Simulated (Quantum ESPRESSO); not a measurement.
## Strain and the band edges of TiO2 (invented, CdI2 type)

Aim: how do the band edges of TiO2 (invented, CdI2 type) move and split under small strains? The cell was relaxed beforehand at this level; its volume lies 17.3 % over that of the starting entry.

Method: DFT PBE, scalar-relativistic, plane waves, GBRV ultrasoft pseudopotentials, in Quantum ESPRESSO 7.5.

## 1. Set-up

It takes space group P-3m1 (No. 164, trigonal). The conventional cell has a = 2.991 Å, b = 2.991 Å, c = 5.497 Å, α = 90.00°, β = 90.00°, γ = 120.00°. Ti has 6 O at 1.98 Å nearest. O has 3 Ti at 1.98 Å nearest. Farther neighbours and most contacts between anions are not listed.

## 2. Ground state

The self-consistent density of the unstrained cell, on which its band runs build.

File scf.in:

```
&CONTROL
  calculation = 'scf'
  prefix      = 'x'
  outdir      = './tmp'
  pseudo_dir  = './pseudo'
  tprnfor     = .true.
  tstress     = .true.
/
&SYSTEM
  ibrav       = 0
  nat         = 3
  ntyp        = 2
  ecutwfc     = 45.0
  ecutrho     = 270.0
  occupations = 'fixed'
  nbnd        = 14
/
&ELECTRONS
  conv_thr         = 1.0d-12
  mixing_beta      = 0.7
  electron_maxstep = 100
/
ATOMIC_SPECIES
 Ti     47.8670  Ti.upf
 O      15.9990  O.upf
CELL_PARAMETERS angstrom
     2.990746826    0.000000000    0.000000000
    -1.495373413    2.590062728    0.000000000
     0.000000000    0.000000000    5.496740465
ATOMIC_POSITIONS crystal
 Ti     0.000000000   0.000000000   0.000000000
 O      0.333333333   0.666666667   0.175730011
 O      0.666666667   0.333333333   0.824269989
K_POINTS automatic
 9 9 6 0 0 0
```

The run is started by

```bash
$ OMP_NUM_THREADS=1 mpirun -n 4 pw.x -nk 4 -in scf.in > scf.out
```

Log:

```text
Program PWSCF v.7.5

     This program is part of the open-source Quantum ESPRESSO suite
     for quantum simulation of materials; please cite
         "P. Giannozzi et al., J. Phys.:Condens. Matter 21 395502 (2009);
         "P. Giannozzi et al., J. Phys.:Condens. Matter 29 465901 (2017);
         "P. Giannozzi et al., J. Chem. Phys. 152 154105 (2020);
     in publications or presentations arising from this work. More details at

     Message from routine setup:
[...]
Total force =     0.000168     Total SCF correction =     0.000001

     Computing stress (Cartesian axis) and pressure

     negative rho (up, down):  1.184E-03 0.000E+00
          total   stress  (Ry/bohr**3)                   (kbar)     P=       -0.66
[...]
-0.00000000  -0.00000471   0.00000000           -0.00       -0.69        0.00
   0.00000000   0.00000000  -0.00000408            0.00        0.00       -0.60

     Writing all to output data dir ./tmp/x.save/ :
     XML data file, charge density, pseudopotentials, collected wavefunctions

   JOB DONE.
[key lines of the parts left out:]
!    total energy              =    -184.20122635 Ry
convergence has been achieved in  29 iterations
```

The job ended after 12 s (4 MPI ranks of Arm Neoverse V2, shared host; peak memory 0.09 GiB).

This step gave:

```yaml
free_energy: -2506.1854 eV
energy_per_atom: -835.3951 eV
volume_per_atom: 14.19 Å³
pressure: -0.06600 GPa
gap_on_the_ground_state_mesh: 2.681 eV
```

At this level the gap is 2.68 eV on the k-mesh of the self-consistent run, which can miss the band edges.

## 3. Curvature at the band edges

Central differences along 13 directions give the curvature at each extremum. Two step lengths are used, which the caption names.

File bands.in:

```
&CONTROL
  verbosity = 'high'
  calculation = 'bands'
  prefix      = 'x'
  outdir      = './tmp'
  pseudo_dir  = './pseudo'
/
&SYSTEM
  nbnd = 21
  ibrav       = 0
  nat         = 3
  ntyp        = 2
  ecutwfc     = 45.0
  ecutrho     = 270.0
  occupations = 'fixed'
/
&ELECTRONS
  diago_full_acc = .true.
  diago_thr_init = 1.0d-9
  conv_thr         = 1.0d-12
  mixing_beta      = 0.7
  electron_maxstep = 100
/
ATOMIC_SPECIES
 Ti     47.8670  Ti.upf
 O      15.9990  O.upf
CELL_PARAMETERS angstrom
     2.990746826    0.000000000    0.000000000
    -1.495373413    2.590062728    0.000000000
     0.000000000    0.000000000    5.496740465
ATOMIC_POSITIONS crystal
 Ti     0.000000000   0.000000000   0.000000000
 O      0.333333333   0.666666667   0.175730011
 O      0.666666667   0.333333333   0.824269989
K_POINTS crystal
 265
   0.000000000  0.000000000 -0.500000000 1
   0.019039686 -0.009519843 -0.500000000 1
   0.000000000  0.016488851 -0.500000000 1
   0.000000000  0.000000000 -0.465006663 1
   0.013463091  0.004927833 -0.500000000 1
   0.013463091 -0.018390924 -0.500000000 1
   0.013463091 -0.006731545 -0.475255974 1
   0.013463091 -0.006731545 -0.524744026 1
      [... 257 more points cut here ...]
```

The run is started by

```bash
$ OMP_NUM_THREADS=1 mpirun -n 4 pw.x -nk 4 -in bands.in > bands.out
```

Log:

```text
[banner, memory and clock lines left out]
Program PWSCF v.7.5

     Atomic positions and unit cell read from directory:
     ./tmp/x.save/

     Message from routine setup:
     using ibrav=0 with symmetry is DISCOURAGED, use correct ibrav instead

     G-vector sticks info

     bravais-lattice index     =            0
     lattice parameter (alat)  =       5.6517  a.u.
     unit-cell volume          =     287.3371 (a.u.)^3
     number of atoms/cell      =            3
     number of atomic types    =            2
     number of electrons       =        24.00
[...]
10.8812  12.7748  13.8443  16.8597  23.8526

          k = 0.0000 0.0190-0.2720 (  1426 PWs)   bands (ev):

[...]
10.8812  12.7748  13.8443  16.8597  23.8526

          k = 0.0000 0.0000-0.2530 (  1426 PWs)   bands (ev):

[...]
10.8829  12.7265  13.8721  16.8500  23.8386

     [... levels at further points cut ...]
          k = 0.0082-0.0082-0.0082 (  1482 PWs)   bands (ev):

   -52.3322 -28.6049 -28.3251 -28.3246 -13.3846 -11.5944   0.2441   0.3846
     0.3863   3.5813   3.8073   3.8104   6.7032   6.7040   8.3782  10.8702
    10.8727  11.3925  15.2000  17.4072  22.3367

     XML data file, pseudopotentials, collected wavefunctions
```

Run time: 11 s. Hardware: 4 MPI ranks; peak memory 0.09 GiB; 44 s of CPU time.

Numbers from this step:

```yaml
gap: 2.639 eV
least_direct_gap_at_the_extrema: 2.888 eV
```

Principal masses from central differences at 0.008 and 0.03 1/Å; none where several bands meet, where no mass tensor could be fitted or where the gap at the point is too small for a parabola; 0.04 and 0.08 1/Å away from Γ, extrapolated to zero step, since the plane-wave count jumps with k. Band extrema:

```tsv
band	point	k1	k2	k3	valleys in the zone	degeneracy	E - E_VBM (eV)	direct gap there (eV)	m1 (m_e)	m2 (m_e)	m3 (m_e)	DOS mass of one valley (m_e)	conductivity mass (m_e)	non-parabolicity (1/eV)
conduction	A	0	0	0.5	1	2	2.639	2.892	-	-	-	-	-	-
conduction	K	0.3333	0.3333	0	2	1	2.828	3.937	1.78	1.79	13.9	3.54	2.52	-
conduction	L	0	-0.5	0.5	3	1	2.876	3.509	1.79	2.17	28.4	4.8	2.84	-
valence	Γ-K 0.41	0.1379	0.1379	0	6	1	0	3.259	1.1	3.22	4.79	2.57	2.1	-
valence	Γ	0	0	0	1	2	-0.2476	2.888	-	-	-	-	-	-
```

The refined gap is 2.639 eV, 42 meV under the value on the ground-state mesh, which misses an extremum.

## 4. Ground state of the strained cell: uniform, +1 %

Uniform scaling of the cell gives the volume potentials and the stiffness against it.

The cell differs from the one that the last finished run ended in (a 2.991 → 3.021 Å, b 2.991 → 3.021 Å, c 5.497 → 5.552 Å).

File relax.in:

```
&CONTROL
  calculation   = 'relax'
  prefix        = 'x'
  outdir        = './tmp'
  pseudo_dir    = './pseudo'
  tprnfor       = .true.
  tstress       = .true.
  forc_conv_thr = 1.5d-04
  etot_conv_thr = 1.0d-06
  nstep         = 40
/
&SYSTEM
  ibrav       = 0
  nat         = 3
  ntyp        = 2
  ecutwfc     = 45.0
  ecutrho     = 270.0
  occupations = 'fixed'
  nbnd        = 14
/
&ELECTRONS
  conv_thr         = 1.0d-10
  mixing_beta      = 0.7
  electron_maxstep = 100
/
&IONS
/
ATOMIC_SPECIES
 Ti     47.8670  Ti.upf
 O      15.9990  O.upf
CELL_PARAMETERS angstrom
     3.020654294    0.000000000    0.000000000
    -1.510327147    2.615963355    0.000000000
     0.000000000    0.000000000    5.551707870
ATOMIC_POSITIONS crystal
 Ti     0.000000000   0.000000000   0.000000000
 O      0.333333333   0.666666667   0.175730011
 O      0.666666667   0.333333333   0.824269989
K_POINTS automatic
 6 6 4 0 0 0
```

The run is started by

```bash
$ OMP_NUM_THREADS=1 mpirun -n 4 pw.x -nk 4 -in relax.in > relax.out
```

Log:

```text
[banner, memory and clock lines left out]
Program PWSCF v.7.5

     Message from routine setup:
     using ibrav=0 with symmetry is DISCOURAGED, use correct ibrav instead

     G-vector sticks info

     bravais-lattice index     =            0
     lattice parameter (alat)  =       5.7082  a.u.
     unit-cell volume          =     296.0437 (a.u.)^3
     number of atoms/cell      =            3
     number of atomic types    =            2
     number of electrons       =        24.00
[...]
bfgs converged in   5 scf cycles and   4 bfgs steps
     (criteria: energy <  1.0E-06 Ry, force <  1.5E-04 Ry/Bohr)

     End of BFGS Geometry Optimization

     Final energy             =    -184.2004814300 Ry

     File ./tmp/x.bfgs deleted, as requested
Begin final coordinates

ATOMIC_POSITIONS (crystal)
[...]
O                0.3333333330        0.6666666670        0.1717288573
O                0.6666666670        0.3333333330        0.8282711427
End final coordinates

     XML data file, charge density, pseudopotentials, collected wavefunctions
[key lines of the parts left out:]
!    total energy              =    -184.20048143 Ry
convergence has been achieved in   4 iterations
```

Run time: 12 s. Hardware: 4 MPI ranks; peak memory 0.17 GiB.

Step by step:

```tsv
step	energy less that of the first step (eV)	largest force (eV/Å)
1	0.0000	0.4151
2	-0.0057	0.2568
3	-0.0089	0.0804
4	-0.0093	0.0008
5	-0.0093	0.0005
```

The atoms that moved most (Å):

```tsv
atom	dx	dy	dz	length
O3	0.000	0.000	0.022	0.022
O2	0.000	0.000	-0.022	0.022
```

Final coordinates:

```xyz
3
Lattice="3.0207 0.0000 0.0000 -1.5103 2.6160 0.0000 0.0000 0.0000 5.5517" Properties=species:S:1:pos:R:3 pbc="T T T"
Ti    0.0000    0.0000    0.0000
O     0.0000    1.7440    0.9534
O     1.5103    0.8720    4.5983
```

A gap read on the k-mesh alone can miss the band edges.

The relaxation ends 3.1 meV an atom lower, with a largest force of 4.7e-4 eV/Å.

## 5. Strained cell: uniform, +1 %

The levels at the band extrema in this cell.

File bands.in:

```
&CONTROL
  verbosity = 'high'
  calculation   = 'bands'
  prefix        = 'x'
  outdir        = './tmp'
  pseudo_dir    = './pseudo'
/
&SYSTEM
  nbnd = 19
  ibrav       = 0
  nat         = 3
  ntyp        = 2
  ecutwfc     = 45.0
  ecutrho     = 270.0
  occupations = 'fixed'
/
&ELECTRONS
  diago_full_acc = .true.
  diago_thr_init = 1.0d-9
  conv_thr         = 1.0d-10
  mixing_beta      = 0.7
  electron_maxstep = 100
/
ATOMIC_SPECIES
 Ti     47.8670  Ti.upf
 O      15.9990  O.upf
CELL_PARAMETERS angstrom
     3.020654294    0.000000000    0.000000000
    -1.510327147    2.615963355    0.000000000
     0.000000000    0.000000000    5.551707870
ATOMIC_POSITIONS crystal
 Ti     0.000000000   0.000000000   0.000000000
 O      0.333333333   0.666666667   0.171728857
 O      0.666666667   0.333333333   0.828271143
K_POINTS crystal
 8
   0.000000000  0.000000000  0.500000000 1
   0.333333333  0.333333333  0.000000000 1
   0.500000000  0.500000000  0.500000000 1
   0.000000000  0.500000000  0.500000000 1
   0.500000000  0.000000000  0.500000000 1
  -0.275884369  0.137945362 -0.000033536 1
  -0.137939007 -0.137945362 -0.000033536 1
  -0.137939007  0.275884369  0.000033536 1
```

The run is started by

```bash
$ OMP_NUM_THREADS=1 mpirun -n 4 pw.x -nk 4 -in bands.in > bands.out
```

Log:

```text
[banner, memory and clock lines left out]
Program PWSCF v.7.5

     Atomic positions and unit cell read from directory:
     ./tmp/x.save/

     Message from routine setup:
     using ibrav=0 with symmetry is DISCOURAGED, use correct ibrav instead

     G-vector sticks info

     bravais-lattice index     =            0
     lattice parameter (alat)  =       5.7082  a.u.
     unit-cell volume          =     296.0437 (a.u.)^3
     number of atoms/cell      =            3
     number of atomic types    =            2
     number of electrons       =        24.00
[...]
9.7864  17.2842  17.5248

          k = 0.5000 0.8660 0.2720 (  1532 PWs)   bands (ev):

[...]
10.3336  15.2087  16.6483

          k = 0.0000 0.5774 0.2720 (  1532 PWs)   bands (ev):

[...]
10.3336  15.2087  16.6483

     [... levels at further points cut ...]
          k =-0.1379 0.2389 0.0000 (  1490 PWs)   bands (ev):

   -52.6697 -28.9370 -28.9150 -28.7595 -13.0327 -12.1557   0.0729   0.4980
     0.6708   1.9179   2.4752   3.7756   6.9504   7.0207   7.7213   9.7498
    10.0261  12.6475  16.5155

     XML data file, pseudopotentials, collected wavefunctions
```

The job ended after 1.2 s (4 MPI ranks; peak memory 0.17 GiB).

From the highest filled level of the list; bands 1 to 12 are filled. Levels at the listed points:

```tsv
k1	k2	k3	band 10 (eV)	band 11 (eV)	band 12 (eV)	band 13 (eV)	band 14 (eV)	band 15 (eV)
0	0	0.5	-0.897	-0.2786	-0.2786	2.566	2.566	4.265
0.3333	0.3333	0	-1.468	-1.468	-1.095	2.709	3.813	3.813
0.5	0.5	0.5	-1.645	-1.329	-0.6074	2.848	3.538	3.587
0	0.5	0.5	-1.645	-1.329	-0.6074	2.848	3.538	3.587
0.5	0	0.5	-1.645	-1.329	-0.6074	2.848	3.538	3.587
-0.2759	0.1379	0	-1.858	-1.3	0	3.175	3.245	3.946
-0.1379	-0.1379	0	-1.858	-1.3	0	3.175	3.245	3.946
-0.1379	0.2759	0	-1.858	-1.3	0	3.175	3.245	3.946
```

## 6. Ground state of the strained cell: uniform, -1 %

The same strain reversed: the difference of the two runs gives the linear term.

The cell differs from the one that the last finished run ended in (a 3.021 → 2.961 Å, b 3.021 → 2.961 Å, c 5.552 → 5.442 Å).

Edit relax.in of step 4 so:

```diff
@@ -31,5 +31,5 @@
 CELL_PARAMETERS angstrom
-     3.020654294    0.000000000    0.000000000
-    -1.510327147    2.615963355    0.000000000
-     0.000000000    0.000000000    5.551707870
+     2.960839358    0.000000000    0.000000000
+    -1.480419679    2.564162101    0.000000000
+     0.000000000    0.000000000    5.441773060
 ATOMIC_POSITIONS crystal
```

The run is started by

```bash
$ OMP_NUM_THREADS=1 mpirun -n 4 pw.x -nk 4 -in relax.in > relax.out
```

Log:

```text
[banner, memory and clock lines left out]
Program PWSCF v.7.5

     Message from routine setup:
     using ibrav=0 with symmetry is DISCOURAGED, use correct ibrav instead

     G-vector sticks info

     bravais-lattice index     =            0
     lattice parameter (alat)  =       5.5952  a.u.
     unit-cell volume          =     278.8029 (a.u.)^3
     number of atoms/cell      =            3
     number of atomic types    =            2
     number of electrons       =        24.00
[...]
bfgs converged in   5 scf cycles and   4 bfgs steps
     (criteria: energy <  1.0E-06 Ry, force <  1.5E-04 Ry/Bohr)

     End of BFGS Geometry Optimization

     Final energy             =    -184.2003894261 Ry

     File ./tmp/x.bfgs deleted, as requested
Begin final coordinates

ATOMIC_POSITIONS (crystal)
[...]
O                0.3333333330        0.6666666670        0.1797387151
O                0.6666666670        0.3333333330        0.8202612849
End final coordinates

     XML data file, charge density, pseudopotentials, collected wavefunctions
[key lines of the parts left out:]
!    total energy              =    -184.20038943 Ry
convergence has been achieved in   5 iterations
```

Wall time 12 s (4 MPI ranks); peak memory 0.17 GiB.

Relaxation path:

```tsv
step	energy less that of the first step (eV)	largest force (eV/Å)
1	0.0000	0.4496
2	-0.0065	0.2573
3	-0.0096	0.0486
4	-0.0098	0.0005
5	-0.0098	0.0003
```

The atoms that moved most (Å):

```tsv
atom	dx	dy	dz	length
O3	0.000	0.000	-0.022	0.022
O2	0.000	0.000	0.022	0.022
```

The relaxed structure:

```xyz
3
Lattice="2.9608 0.0000 0.0000 -1.4804 2.5642 0.0000 0.0000 0.0000 5.4418" Properties=species:S:1:pos:R:3 pbc="T T T"
Ti    0.0000    0.0000    0.0000
O     0.0000    1.7094    0.9781
O     1.4804    0.8547    4.4637
```

The relaxation ends 3.3 meV an atom lower, with a largest force of 2.8e-4 eV/Å.

## 7. Strained cell: uniform, -1 %

Edit bands.in of step 5 so:

```diff
@@ -27,9 +27,9 @@
 CELL_PARAMETERS angstrom
-     3.020654294    0.000000000    0.000000000
-    -1.510327147    2.615963355    0.000000000
-     0.000000000    0.000000000    5.551707870
+     2.960839358    0.000000000    0.000000000
+    -1.480419679    2.564162101    0.000000000
+     0.000000000    0.000000000    5.441773060
 ATOMIC_POSITIONS crystal
  Ti     0.000000000   0.000000000   0.000000000
- O      0.333333333   0.666666667   0.171728857
- O      0.666666667   0.333333333   0.828271143
+ O      0.333333333   0.666666667   0.179738715
+ O      0.666666667   0.333333333   0.820261285
 K_POINTS crystal
```

The run is started by

```bash
$ OMP_NUM_THREADS=1 mpirun -n 4 pw.x -nk 4 -in bands.in > bands.out
```

Log:

```text
[banner, memory and clock lines left out]
Program PWSCF v.7.5

     Atomic positions and unit cell read from directory:
     ./tmp/x.save/

     Message from routine setup:
     using ibrav=0 with symmetry is DISCOURAGED, use correct ibrav instead

     G-vector sticks info

     bravais-lattice index     =            0
     lattice parameter (alat)  =       5.5952  a.u.
     unit-cell volume          =     278.8029 (a.u.)^3
     number of atoms/cell      =            3
     number of atomic types    =            2
     number of electrons       =        24.00
[...]
10.7207  18.3407  18.6197

          k = 0.5000 0.8660 0.2720 (  1420 PWs)   bands (ev):

[...]
11.1998  16.1299  17.7200

          k = 0.0000 0.5774 0.2720 (  1420 PWs)   bands (ev):

[...]
11.1998  16.1299  17.7200

     [... levels at further points cut ...]
          k =-0.1379 0.2389 0.0000 (  1420 PWs)   bands (ev):

   -51.9153 -28.2212 -28.1669 -28.0074 -12.4623 -11.6325   0.6343   1.1170
     1.1715   2.4595   3.0714   4.3604   7.7001   7.7313   8.5261  10.6091
    10.8280  13.6483  17.6723

     XML data file, pseudopotentials, collected wavefunctions
```

It took 1.2 s on 4 MPI ranks; peak memory 0.17 GiB.

From the highest filled level of the list; bands 1 to 12 are filled. Levels at the listed points:

```tsv
k1	k2	k3	band 10 (eV)	band 11 (eV)	band 12 (eV)	band 13 (eV)	band 14 (eV)	band 15 (eV)
0	0	0.5	-0.9773	-0.2234	-0.2234	2.711	2.711	4.442
0.3333	0.3333	0	-1.566	-1.566	-1.12	2.95	4.016	4.016
0.5	0.5	0.5	-1.799	-1.2	-0.6544	2.891	3.808	3.9
0	0.5	0.5	-1.799	-1.2	-0.6544	2.891	3.808	3.9
0.5	0	0.5	-1.799	-1.2	-0.6544	2.891	3.808	3.9
-0.2759	0.1379	0	-1.901	-1.289	0	3.34	3.371	4.166
-0.1379	-0.1379	0	-1.901	-1.289	0	3.34	3.371	4.166
-0.1379	0.2759	0	-1.901	-1.289	0	3.34	3.371	4.166
```

## 8. Ground state of the strained cell: along x, +1 %

A stretch along x gives the potentials and stresses for that axis.

The cell differs from the one that the last finished run ended in (a 2.961 → 3.021 Å, b 2.961 → 2.998 Å, c 5.442 → 5.497 Å, γ 120.0 → 120.2°).

Edit relax.in of step 6 so:

```diff
@@ -31,5 +31,5 @@
 CELL_PARAMETERS angstrom
-     2.960839358    0.000000000    0.000000000
-    -1.480419679    2.564162101    0.000000000
-     0.000000000    0.000000000    5.441773060
+     3.020654294    0.000000000    0.000000000
+    -1.510327147    2.590062728    0.000000000
+     0.000000000    0.000000000    5.496740465
 ATOMIC_POSITIONS crystal
```

The run is started by

```bash
$ OMP_NUM_THREADS=1 mpirun -n 4 pw.x -nk 4 -in relax.in > relax.out
```

Log:

```text
[banner, memory and clock lines left out]
Program PWSCF v.7.5

     Message from routine setup:
     using ibrav=0 with symmetry is DISCOURAGED, use correct ibrav instead

     G-vector sticks info

     bravais-lattice index     =            0
     lattice parameter (alat)  =       5.7082  a.u.
     unit-cell volume          =     290.2105 (a.u.)^3
     number of atoms/cell      =            3
     number of atomic types    =            2
     number of electrons       =        24.00
[...]
bfgs converged in   5 scf cycles and   4 bfgs steps
     (criteria: energy <  1.0E-06 Ry, force <  1.5E-04 Ry/Bohr)

     End of BFGS Geometry Optimization

     Final energy             =    -184.2008821625 Ry

     File ./tmp/x.bfgs deleted, as requested
Begin final coordinates

ATOMIC_POSITIONS (crystal)
[...]
O                0.3334426919        0.6668853848        0.1745703184
O                0.6665573081        0.3331146152        0.8254296816
End final coordinates

     XML data file, charge density, pseudopotentials, collected wavefunctions
[key lines of the parts left out:]
!    total energy              =    -184.20088216 Ry
convergence has been achieved in   5 iterations
```

Elapsed: 20 s, on 4 MPI ranks; peak memory 0.17 GiB; 79 s of CPU time.

Relaxation path:

```tsv
step	energy less that of the first step (eV)	largest force (eV/Å)
1	0.0000	0.1226
2	-0.0005	0.0744
3	-0.0008	0.0212
4	-0.0008	0.0018
5	-0.0008	0.0013
```

Final coordinates:

```
Ti O
1.0
     3.02065    0.00000    0.00000
    -1.51033    2.59006    0.00000
     0.00000    0.00000    5.49674
Ti O
1 2
Direct
  0.00000 0.00000 0.00000
  0.33344 0.66689 0.17457
  0.66656 0.33311 0.82543
```

The relaxation ends 0.3 meV an atom lower, with a largest force of 0.0013 eV/Å.

(Part 1 of 2 ends here.)

[Launcher and loader lines and one remark on files are left out of these logs.]

[Logs are printed without paths, hosts, clocks, repeated set-up lines and the standing remarks that a program may print on its own settings, such as how far it seeks lower states.]

[Hosts, paths, dates, database ids (printed as entryN), source tags and the programs' standing remarks are cut or masked in the printed files.]
